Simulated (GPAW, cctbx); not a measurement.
# CdPb2: deformation density and structure factors from DFT

Question: by how much does bonding change the X-ray structure factors of CdPb2, how firmly does DFT give the change, and what does a routine refinement make of it?

The cell comes from substitution in a known structure type and wasn't matched to any measured phase. All numbers below are calculated.

**1. Relax the structure**

The density hangs on the geometry, so cell and atoms are relaxed first, with the symmetry held. The cutoff is set higher than for the density because stress converges slowly with plane waves.

Settings: GPAW 26.7.0, PBE, 570 eV, 5×5×4 k-points (along the axes of the calculation cell), Fermi–Dirac width 0.1 eV, BFGS to 0.03 eV/Å.

```text
cell
1.0
     4.269000000    0.000000000    0.000000000
    -2.134500000    3.697062449    0.000000000
     0.000000000    0.000000000    5.328000000
Pb Cd
2 1
Direct
0.333333333 0.666666667 0.400700000
0.666666667 0.333333333 0.599300000
0.000000000 0.000000000 0.000000000
```

```console
$ OMP_NUM_THREADS=1 mpirun -n 4 gpaw python run.py > gpaw.log
```

```text
BFGS:    0       -6.467765        3.274708
BFGS:    1       -6.990164        2.579475
BFGS:    2       -7.825275        1.018581
BFGS:    3       -7.938494        0.598445
...
BFGS:   21       -8.396026        0.065024
BFGS:   22       -8.396510        0.033072
BFGS:   23       -8.396710        0.007495
cell  5.2901 5.2901 3.7284  90.00 90.00 120.00
volume 90.359 A^3, largest force 0.011 eV/A, largest stress 0.01 GPa
```

The cell moved far, while the k-mesh and basis were chosen for the start, so the final shape may be somewhat biased.

After 23 steps the volume has changed by +7.5 % and the energy by -1.929 eV; the largest stress left is 0.01 GPa. It took 2.9 min on 4 cores of Intel(R) Xeon(R) Platinum 8488C (Sapphire Rapids) (shared host), peak memory 1.2 GiB.

Relaxed structure: P-3m1 (no. 164), a = 5.2901 Å, b = 5.2901 Å, c = 3.7284 Å, α = 90.00°, β = 90.00°, γ = 120.00°.

| atom | mult. | x | y | z |
| --- | --- | --- | --- | --- |
| Pb1 | 2 | 1/3 | 2/3 | 0.2620 |
| Cd1 | 1 | 0 | 0 | 0 |

**2. The all-electron density**

X-rays see the whole electron density, so the PAW density is rebuilt with its core regions. Subtracting spherical free atoms from the same code cancels the cores and leaves the deformation density Δρ, the part due to bonding.

Settings: PBE, 450 eV, 6×5×5 k-points (along the axes of the calculation cell), Fermi–Dirac width 0.1 eV; primitive cell of 3 atoms.

```console
$ OMP_NUM_THREADS=1 mpirun -n 4 gpaw python run.py > gpaw.log
```

```text
|iter:   1|       0s |   -8.411022 | -0.29 |       |
|iter:   2|       1s |   -8.393372 | -2.14 | -1.64 |
|iter:   3|       1s |   -8.303426 | -2.10 | -1.68 |
...
|iter:   7|       4s |   -8.302456c| -6.22 | -3.90 |
|iter:   8|       4s |   -8.302457c| -7.15 | -4.41c|
|iter:   9|       4s |   -8.302458c| -7.70c| -5.10c|
```

```text
grid (40, 54, 54)  electrons 212.000  moved by bonding 0.335 e
deformation density beyond 0.5 A of the nuclei: max 0.018, min -0.048 e/A^3
atom        x       y       z   Voronoi charge  moment
Pb1    0.2620  0.3333  0.6667     -0.031       0.00
Pb2    0.7380  0.6667  0.3333     -0.031       0.00
Cd3    0.0000  0.0000  0.0000      0.063       0.00
mean inner potential of superposed free atoms 18.661 V
total magnetic moment 0.000 muB
```

Deformation density in a plane through the shortest contact of the Pb atom at the origin, in 0.01 e/Å³ (clipped at ±99); x from -1.6 to 4.8 Å, y from 2.4 down to -2.4 Å:

```text
 -4  -1  -4  -2   1   1   0  -2   0   0  -1   0   0   1   0   0
 -2  -3  -1   1   1   1   1   0  -2  -1   0   1   1   1   0   0
  0   1   1   2   1   1   1   1   1   1   2   1   1   0   0   0
  1   1   1   1   0   0   1   1   1   2   1   0  -1   0   0   1
  1   0   0  -2  -1  -2   0   1   1   0  -3  -4  -5  -2   0   1
  1   0  -1   0   .   0  -1   1   1  -2  -3   .   2  -4   0   1
  1   0   0   .   .   0  -1   1   1  -3   0   .   .  -4   0   2
  1   0  -1  -1   .   0  -1   1   1  -2  -2   .   1  -5   0   2
  0   0  -1  -1  -1  -1   0   1   1  -1  -4  -4  -4  -1   1   1
  0   0   0   0   0   0   1   1   1   0   0   0   0   1   1   1
  0   0   0   0   1   1   1   0   0   0   1   1   2   2   1   1
  0   0   0   0   0   1   0   0   0   0   1   1   1   0  -2  -1
 -1   0   0   0   0   0   0   0   0   0   1   0  -1   0   0  -1
```

Atoms in or within 0.15 Å of the plane: Pb (0.0, 0.0), Cd (3.2, 0.0) Å. Dots mark points within about 0.45 Å of a nucleus; large values next to them are atomic features.

Pb gains most (-0.03 e) and Cd loses most (+0.06 e), as electronegativity suggests. Along the shortest contact from the Pb atom at the map's origin, Pb–Cd at 3.21 Å, Δρ is +0.02 e/Å³ at the midpoint: little piles up between the atoms, as is usual in a metallic crystal, which this run finds. Point values carry grid noise of about 0.01 e/Å³. The run needed 9 iterations, 11 s.

**3. From the density to structure factors**

The Fourier components of Δρ, added to those of the free atoms, give the static X-ray structure factors; the Mott–Bethe relation turns them into the Fourier components V of the potential that fast electrons feel.

```text
static structure factors of the conventional cell: F in electrons, V (Mott-Bethe) in volts
   h  k  l      d  |F| table  |F| free   |F| DFT   change   |V| free  |V| DFT  change %
   1  0  0  4.5814    32.620    32.507    32.592    0.086     1.590    1.499     -5.7
   0  0  1  3.7284    31.584    31.612    31.593   -0.019     2.852    2.865      0.5
   1  0  1  2.8918    77.981    77.937    77.954    0.017     4.037    4.030     -0.2
   1  0 -1  2.8918   169.889   169.795   169.693   -0.103    11.029   11.073      0.4
   1  1  0  2.6451   180.448   180.346   180.132   -0.214    11.234   11.309      0.7
   2  0  0  2.2907    30.204    30.234    30.254    0.020     1.002    0.997     -0.5
   1  1  1  2.1573    26.975    26.921    26.853   -0.068     2.062    2.078      0.8
   2  0  1  1.9517   152.882   152.798   152.759   -0.038     8.309    8.316      0.1
   2  0 -1  1.9517    71.786    71.821    71.828    0.007     3.021    3.019     -0.0
   0  0  2  1.8642    91.787    91.820    91.833    0.013     3.935    3.933     -0.1
   2  1  0  1.7316    28.696    28.737    28.728   -0.010     0.800    0.802      0.2
   1  0  2  1.7267   111.829   111.765   111.809    0.043     5.841    5.835     -0.1
   1  0 -2  1.7267    79.339    79.280    79.318    0.037     4.306    4.300     -0.1
   2  1  1  1.5705    67.422    67.445    67.436   -0.009     2.503    2.504      0.0
```

The largest X-ray change is -0.21 e on 110, 0.1 % of |F|. For electrons V goes as (Z − F)/g², so a change of F counts against Z − F, which is small at low angle and wherever the atoms' terms cancel: |V| of 100 moves by -5.7 % (1.59 to 1.50 V) against +0.3 % in |F|. The tabulated Hartree–Fock atoms differ from the free DFT atoms by up to 0.11 e, so the choice of reference atom matters too.

**4. Convergence**

Cutoff and k-mesh: one is changed at a time, to find what the result needs.

```
         run  ΔF 110 (e)  ΔF 1 0 -1 (e)  ΔF 100 (e)  q(Pb) (e)  moved (e)   time
450 eV 6×5×5      -0.214         -0.103      +0.086     -0.031      0.335   11 s
250 eV 6×5×5      -0.226         -0.116      +0.085     -0.031      0.498  7.7 s
350 eV 6×5×5      -0.219         -0.109      +0.086     -0.031      0.352  9.3 s
750 eV 6×5×5      -0.214         -0.103      +0.086     -0.032      0.344   17 s
450 eV 2×2×2      -0.130         -0.163      +0.089     -0.006      0.403  7.8 s
450 eV 3×3×3      -0.180         -0.150      +0.109     -0.040      0.355  8.9 s
```

Within 0.01 e of the base on all three: 350 eV 6×5×5 and 750 eV 6×5×5. The largest error, 0.084 e, comes with 450 eV 2×2×2. The moved charge is off by up to 49 % among these runs. Times are from shared hosts.

**5. Refining ordinary atoms against data with bonding**

Routine crystallography fits spherical atoms. To see the bias, intensities are simulated from tabulated atoms plus the DFT change ΔF, so that bonding alone can misfit (3014 reflections of the full sphere, merged to the counts below, to 0.5 Å, 0.5 % proportional noise plus counting noise, assumed isotropic U as listed, Δρ smeared by the mean U) and refined with cctbx over different ranges.

```
                    range  data      R1  GooF  U Pb1 (true 0.0043)  U Cd1 (true 0.0053)  largest shift (Å)  Δρ max, min (e/Å³)
                 all data   310  0.0024  0.94               0.0043               0.0053             0.0000         0.34, -0.30
 low resolution, d > 0.84    77  0.0019  1.11               0.0043               0.0053             0.0000         0.14, -0.13
     high order, d < 0.75   210  0.0028  0.87               0.0043               0.0053             0.0000         0.26, -0.30
occupancies free, d > 0.7   122  0.0021  1.07               0.0043               0.0052             0.0001         0.21, -0.14
```

With all data GooF is 0.94, so at this noise the bonding hardly shows; the top residual peak, near noise level, lies 1.86 Å from Cd and 1.86 Å from Cd. No U is off by more than 3 s.u. at low resolution. With Pb1 held at 1 and the scale free, the other occupancies refine to Cd1 0.999(0.001), within three s.u. of full.

**6. Answer**

Bonding moves 0.34 e in the primitive cell of CdPb2 and changes the structure factors of the conventional cell in the table above by at most 0.21 e (110, 0.1 %), and among reflections above 2 % of the strongest by up to 0.3 % (100). The shortest bond, Pb–Cd, has Δρ = +0.02 e/Å³ at its midpoint, with no localised bond charge. Within 0.01 e of the base on all three: 350 eV 6×5×5 and 750 eV 6×5×5. The largest error, 0.084 e, comes with 450 eV 2×2×2. The moved charge is off by up to 49 % among these runs. With all data GooF is 0.94, so at this noise the bonding hardly shows. Limits: static density, frozen cores, no spin–orbit coupling.

[Outputs are excerpts: Python notices, other lines and further rows are left out; steps that failed or that the build refused (PBEsol, TPSS) are not shown.]

[Logs are printed without paths, hosts, clocks, repeated set-up lines and the standing remarks that a program may print on its own settings, such as how far it seeks lower states.]
